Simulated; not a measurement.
# linear Ce chain: one chain at several levels of theory, part 4 of 5

How many channels does the linear Ce chain carry, and how sure is the answer?

DFT PBE, plane waves, PAW; relaxation of a chain's period (the session's first sound run).

So far. Step 11 (Relaxing the period, cutoff 660 eV): The cell's length comes to 2.749 Å, +0.8 % against the first run, with an absolute moment of 1.72 μB a cell. That is -28 % against the start, more than a small adjustment. Step 12 (The relaxed wire): The cell's length comes to 2.681 Å, -1.7 % against the first run, with spin left out. That is -29 % against the start, more than a small adjustment.

In doubt: a part-filled 4f shell, where there is one, can sit in one of many states, so energies may not be the lowest and differences between runs may mislead.

## (14) With spin-orbit coupling, moment axis along the chain

This step: DFT PBE, plane waves, fully relativistic PAW; channels of a perfect chain with spin-orbit coupling.

Spin-orbit coupling mixes the spins and splits bands that cross or touch without it, so it can open or close channels. Fully relativistic datasets take the place of the scalar ones. The window is narrow, since spinor matrices are twice as large.

input.yaml reads:

```yaml
crystal:
  lattice:
    - [7.5, 0.0, 0.0]
    - [0.0, 7.5, 0.0]
    - [0.0, 0.0, 2.7269689364]
  atoms:
    - { symbol: Ce, position: [0.5, 0.5, 0.0], spin: 1.31, spin_axis: [0.0, 0.0, 1.0] }
kpoints:
  mp_grid: { grid: [1, 1, 30] }
  band_path: { path: ["Γ", Z], npoints: 60 }
scf:
  occupations: { method: fermi_dirac, width: 0.05 }
hamiltonian:
  xc: pbe
  pseudopotentials: { kind: paw_fr }
output:
  transmission:
    e_range: [-0.42, 0.42]
    de: 0.035
    kmesh: [1, 1]
    reduced_basis: false
    leads: [[0, 0]]
magnetization:
  noncollinear: true
  spin_orbit: true
```

Run with:

```console
dft run input.yaml --threads 4 --pin off --max-ram 8192MiB --backend cpu --events-out ev --progress --plain --runs-dir out
```

Numbers of over 12 decimals in the logs are rounded to 6 here.

The log of the run:

```text
band count auto-derived: 32, from the close of a first SCF at 20 (N_el = 12.0; filled up to band 12; 20 by the electrons, moments and atoms)
[...]
Crystal: 1 atoms, lattice volume = 153.392 Å³
Basis set: ecut = 420 eV, 3041 PW (Γ)
Bands: 20, of which v1, the nominal top of the filled ones, is band 12 counted from 1 (11 counted from 0)
Symmetry: 8 space group operations + 8 with time reversal
[...]
k-points: 16 of 30
Projection manifold: j_resolved (fully-relativistic pseudo-atomic orbitals)
[...]
Starting moments: Σ|m| = 1.31 μB on 1 of 1 site
[...]
SCF iter   1: F=—  HF=-6582.591013 eV  |F-HF|=—  |Δ(HF+E_count)|=         —  Δρ=8.27e-2  dr2=1.64e1  dr2_m=2.41e0  ethr=3.10e-3  |M|=1.94e0 ∫|m|=1.94e0 μB  |m|>n=1.3e-3 m-floor=1.3e-3 τ_xc=0.0e0 mc-row=1.3e-3  β_m=1.00  ⟨swp⟩=4.7  Hψ=1884  notcnv=0
[...]
SCF iter  15: F=—  HF=-6579.239120 eV  |F-HF|=—  |Δ(HF+E_count)|=   9.21e-3  Δρ=7.16e-3  dr2=6.56e-2  dr2_m=5.76e-3  ethr=1.61e-4  |M|=1.52e0 ∫|m|=1.52e0 μB  |m|>n=0.0e0 m-floor=0.0e0 τ_xc=2.1e-2 mc-row=0.0e0 uncertified=416  β_m=0.30  ⟨swp⟩=3.2  Hψ=501  notcnv=0
[...]
spin-set hold released at iteration 15 (site moments' squared step at or under half its running peak, from the soft ceiling on): the magnetisation degrees of freedom join the quasi-Newton model from the next iteration; the mixer history was flushed
SCF iter  16: F=—  HF=-6579.249842 eV  |F-HF|=—  |Δ(HF+E_count)|=   1.07e-2  Δρ=1.93e-2  dr2=3.84e-1  dr2_m=1.32e-1  ethr=1.61e-4  |M|=1.82e0 ∫|m|=1.83e0 μB  |m|>n=0.0e0 m-floor=0.0e0 τ_xc=2.0e-2 mc-row=0.0e0 uncertified=10  β_m=0.13  ⟨swp⟩=5.2  Hψ=827  notcnv=0  recentre
[...]
SCF iter  33: F=-6579.228546 eV  HF=-6579.228546 eV  |F-HF|=1.29e-9  |Δ(HF+E_count)|=   8.78e-8  Δρ=2.98e-6  dr2=7.72e-9  dr2_m=3.30e-9  ethr=8.33e-10  |M|=1.64e0 ∫|m|=1.64e0 μB  |m|>n=0.0e0 m-floor=0.0e0 τ_xc=8.2e-3 mc-row=0.0e0  ⟨swp⟩=5.9  Hψ=1464  notcnv=0
SCF 1, on 20 bands, converged in 33 iterations: F = -6579.228546 eV; the run's SCF on all bands comes behind
[...]
The result of the SCF on 20 bands, without forces or a stress, told ahead of the SCF on all bands, whose result is the run's:
SCF converged after 33 iterations
Magnetization: |M| = 1.6404 μB,  M = (-0.0000, -0.0000, +1.6404) μB
Absolute magnetization: 1.6504 μB (∫|m|, with the PAW one-centre terms)
  site 0: m = (-0.0000, -0.0000, +1.2461) μB, |m| = 1.2461 μB  (R = 1.12 Å)
Free energy (F): -6579.228546 eV
[...]
Internal energy: -6579.177093 eV  (E = F + TS)
E sigma→0 (E₀):  -6579.202819 eV
Entropy (-TS):   -0.051454 eV (-51.454 meV/atom)
Fermi energy:    0.385069 eV
[...]
--- Band table (eV; the first three rows and the last of 16) ---
  k-point 0: bands = [... 8 lower, -0.6623, -0.5417, -0.4573, 0.2729, 0.3527, 0.4321, 0.4784, 0.6817, ... 4 higher]
  k-point 1: bands = [... 8 lower, -0.6400, -0.4366, -0.4365, 0.2695, 0.3518, 0.4330, 0.4892, 0.7064, ... 4 higher]
  k-point 2: bands = [... 8 lower, -0.5823, -0.3755, -0.1360, 0.2614, 0.3484, 0.4354, 0.5202, 0.7104, ... 4 higher]
  k-point 15: bands = [... 8 lower, -1.1368, -1.0672, -0.5465, -0.4774, 0.5209, 0.7185, 0.7849, 0.8200, ... 4 higher]
Bands: 32, of which v1, the nominal top of the filled ones, is band 12 counted from 1 (11 counted from 0)
Projection manifold: j_resolved (fully-relativistic pseudo-atomic orbitals)
[...]
SCF iter   2: F=-6579.228546 eV  HF=-6579.228546 eV  |F-HF|=5.33e-9  |Δ(HF+E_count)|=   2.21e-8  Δρ=1.52e-6  dr2=1.74e-9  dr2_m=9.16e-10  ethr=8.43e-11  |M|=1.64e0 ∫|m|=1.64e0 μB  |m|>n=0.0e0 m-floor=0.0e0 τ_xc=8.2e-3 mc-row=0.0e0  ⟨swp⟩=7.6  Hψ=2030  notcnv=0
SCF 2 converged in 2 iterations: F = -6579.228546 eV  dr2 = 1.74e-9
[...]
transmission: 4 of 4 steps passed
SCF converged after 35 iterations (33 of them on 20 bands)
Magnetization: |M| = 1.6404 μB,  M = (+0.0000, +0.0000, +1.6404) μB
Absolute magnetization: 1.6504 μB (∫|m|, with the PAW one-centre terms)
  site 0: m = (-0.0000, +0.0000, +1.2461) μB, |m| = 1.2461 μB  (R = 1.12 Å)
Free energy (F): -6579.228546 eV
[...]
Internal energy: -6579.177085 eV  (E = F + TS)
E sigma→0 (E₀):  -6579.202816 eV
Entropy (-TS):   -0.051461 eV (-51.461 meV/atom)
Fermi energy:    0.385101 eV
[...]
--- Band table (eV; the first three rows and the last of 16) ---
  k-point 0: bands = [... 8 lower, -0.6622, -0.5417, -0.4573, 0.2730, 0.3527, 0.4322, 0.4785, 0.6818, ... 16 higher]
  k-point 1: bands = [... 8 lower, -0.6400, -0.4366, -0.4365, 0.2696, 0.3518, 0.4330, 0.4892, 0.7064, ... 16 higher]
  k-point 2: bands = [... 8 lower, -0.5823, -0.3755, -0.1360, 0.2615, 0.3484, 0.4354, 0.5202, 0.7104, ... 16 higher]
  k-point 15: bands = [... 8 lower, -1.1368, -1.0672, -0.5464, -0.4773, 0.5209, 0.7186, 0.7849, 0.8200, ... 16 higher]
--- Transmission ---
  basis      : 497 plane waves across, 4 finite elements along
  points     : 1, standing for a mesh of 1 x 1
[...]
crystal 0  : Ce1, at the sites [0, 0], period 2.7270 Å: whole cells are its period
[...]
filled         : 12.7 meV under the level at which it is neutral
    channels       : 5.000000e0 of both spins
[...]
```

It took 14 min on 4 threads of Arm Neoverse V2, shared host; peak memory 5.1 GiB; 50 min of CPU time.

Numbers from this step:

- energy at zero smearing: -6579.2028 eV
- total moment: 1.640 μB
- absolute moment: 1.650 μB
- conductance of the lead as this run defines it: 2.691 G₀
- channels at the energy nearest the Fermi level, both spins: 5

The open channels of the lead, both spins by energy, zero at the Fermi level:

```
energy (eV)  open channels of the lead, both spins
     -0.420                                      7
     -0.385                                      7
     -0.350                                      7
     -0.315                                      7
     -0.280                                      7
     -0.245                                      5
     -0.210                                      7
     -0.175                                      7
     -0.140                                      7
     -0.105                                      6
     -0.070                                      6
     -0.035                                      6
      0.000                                      5
      0.035                                      5
      0.070                                      6
      0.105                                      5
      0.140                                      6
      0.175                                      6
      0.210                                      6
      0.245                                      6
      0.280                                      6
      0.315                                      7
      0.350                                      9
      0.385                                      8
      0.420                                      8
```

The slowest values at each energy, most degenerate partners merged, listed up to 1.5 1/Å. Im kz of the slowest decaying states against energy, zero at the Fermi level:

```
energy (eV)  decay 1 (Å⁻¹)  decay 2 (Å⁻¹)  decay 3 (Å⁻¹)  decay 4 (Å⁻¹)
     -0.420          0.204          0.463          0.543          0.617
     -0.350          0.196          0.435          0.522          0.597
     -0.315          0.192          0.420          0.511          0.586
     -0.245        0.00808          0.184          0.387          0.488
     -0.175          0.179          0.349          0.466          0.509
     -0.105         0.0923          0.304          0.305          0.454
     -0.070          0.133          0.280          0.349          0.438
      0.000          0.129          0.216          0.295          0.366
      0.070          0.111          0.115          0.341          0.348
      0.105        0.00186          0.107          0.323          0.384
      0.175         0.0862          0.281          0.389          0.429
      0.245         0.0569          0.227          0.338          0.445
      0.315          0.147          0.151          0.264          0.293
      0.350         0.0874          0.203          0.394          0.497
      0.420          0.185          0.272          0.354          0.518
```

The electronic bands at the labelled points (eV, zero at the Fermi level):

```
  point  band 9  band 10  band 11  band 12  band 13  band 14  band 15  band 16
      Γ   -1.05    -0.93    -0.84    -0.11    -0.03     0.05     0.09     0.30
halfway   -0.42    -0.30    -0.14     0.09     0.16     0.35     0.38     0.49
      Z   -1.52    -1.45    -0.93    -0.86     0.14     0.33     0.40     0.43
```

At the computed energy nearest the Fermi level there are 5 spinor channels, and the thermal average gives 2.69 G₀. The run ends with an absolute moment of 1.65 μB a cell.

## (15) Two-component spinors, moment axis across the chain

The starting moment is set across the chain: where a moment survives, spin-orbit coupling makes energy and bands depend on its direction.

input.yaml: that of step 14 with these lines changed.

```diff
@@ -6,3 +6,3 @@
   atoms:
-    - { symbol: Ce, position: [0.5, 0.5, 0.0], spin: 1.31, spin_axis: [0.0, 0.0, 1.0] }
+    - { symbol: Ce, position: [0.5, 0.5, 0.0], spin: 1.31, spin_axis: [0.0, 1.0, 0.0] }
 kpoints:
```

The log of the run:

```text
[...]
Crystal: 1 atoms, lattice volume = 153.392 Å³
Basis set: ecut = 420 eV, 3041 PW (Γ)
Bands: 20, of which v1, the nominal top of the filled ones, is band 12 counted from 1 (11 counted from 0)
Symmetry: 4 space group operations + 4 with time reversal
[...]
k-points: 16 of 30
Projection manifold: j_resolved (fully-relativistic pseudo-atomic orbitals)
[...]
--- Transmission ---
  basis      : 497 plane waves across, 4 finite elements along
  points     : 1, standing for a mesh of 1 x 1
[...]
crystal 0  : Ce1, at the sites [0, 0], period 2.7270 Å: whole cells are its period
[...]
filled         : 22.3 meV under the level at which it is neutral
    channels       : 5.000000e0 of both spins
[...]
[key lines of the parts left out:]
SCF converged after 44 iterations (36 of them on 20 bands)
Magnetization: |M| = 1.6060 μB,  M = (-0.0000, +1.6060, -0.0000) μB
Free energy (F): -6579.220933 eV
Fermi energy:    0.384322 eV
```

The job ended after 18 min (4 threads; peak memory 5 GiB).

This step gave:

| Property | Result |
| --- | --- |
| energy at zero smearing | -6579.1992 eV |
| total moment | 1.606 μB |
| absolute moment | 1.618 μB |
| conductance of the lead as this run defines it | 2.524 G₀ |

Table of open channels of the lead, both spins by energy, zero at the Fermi level:

energy (eV), open channels of the lead, both spins and a bar from the least value:
```
   -0.420       7.00 ###############
   -0.385       7.00 ###############
   -0.350       7.00 ###############
   -0.315       7.00 ###############
   -0.280       5.00 
   -0.245       7.00 ###############
   -0.210       5.00 
   -0.175       7.00 ###############
   -0.140       7.00 ###############
   -0.105       5.00 
   -0.070       5.00 
   -0.035       5.00 
    0.000       5.00 
    0.035       5.00 
    0.070       5.00 
    0.105       7.00 ###############
    0.140       7.00 ###############
    0.175       6.00 ########
    0.210       6.00 ########
    0.245       7.00 ###############
    0.280       7.00 ###############
    0.315       7.00 ###############
    0.350       9.00 ##############################
    0.385       8.00 ######################
    0.420       6.00 ########
```

At the computed energy nearest the Fermi level there are 5 spinor channels, and the thermal average gives 2.52 G₀. The run ends with an absolute moment of 1.62 μB a cell.

Between step 14 and this run (moment axis across the chain) the value for the conductance of the lead as this run defines it moves from 2.69 G₀ to 2.52 G₀ (-6 %).

[end of part 4 of 5]

[Logs are printed without paths, hosts, clocks, repeated set-up lines and the standing remarks that a program may print on its own settings, such as how far it seeks lower states.]

[Hosts, paths, dates, database ids (printed as entryN), source tags and the programs' standing remarks are cut or masked in the printed files.]
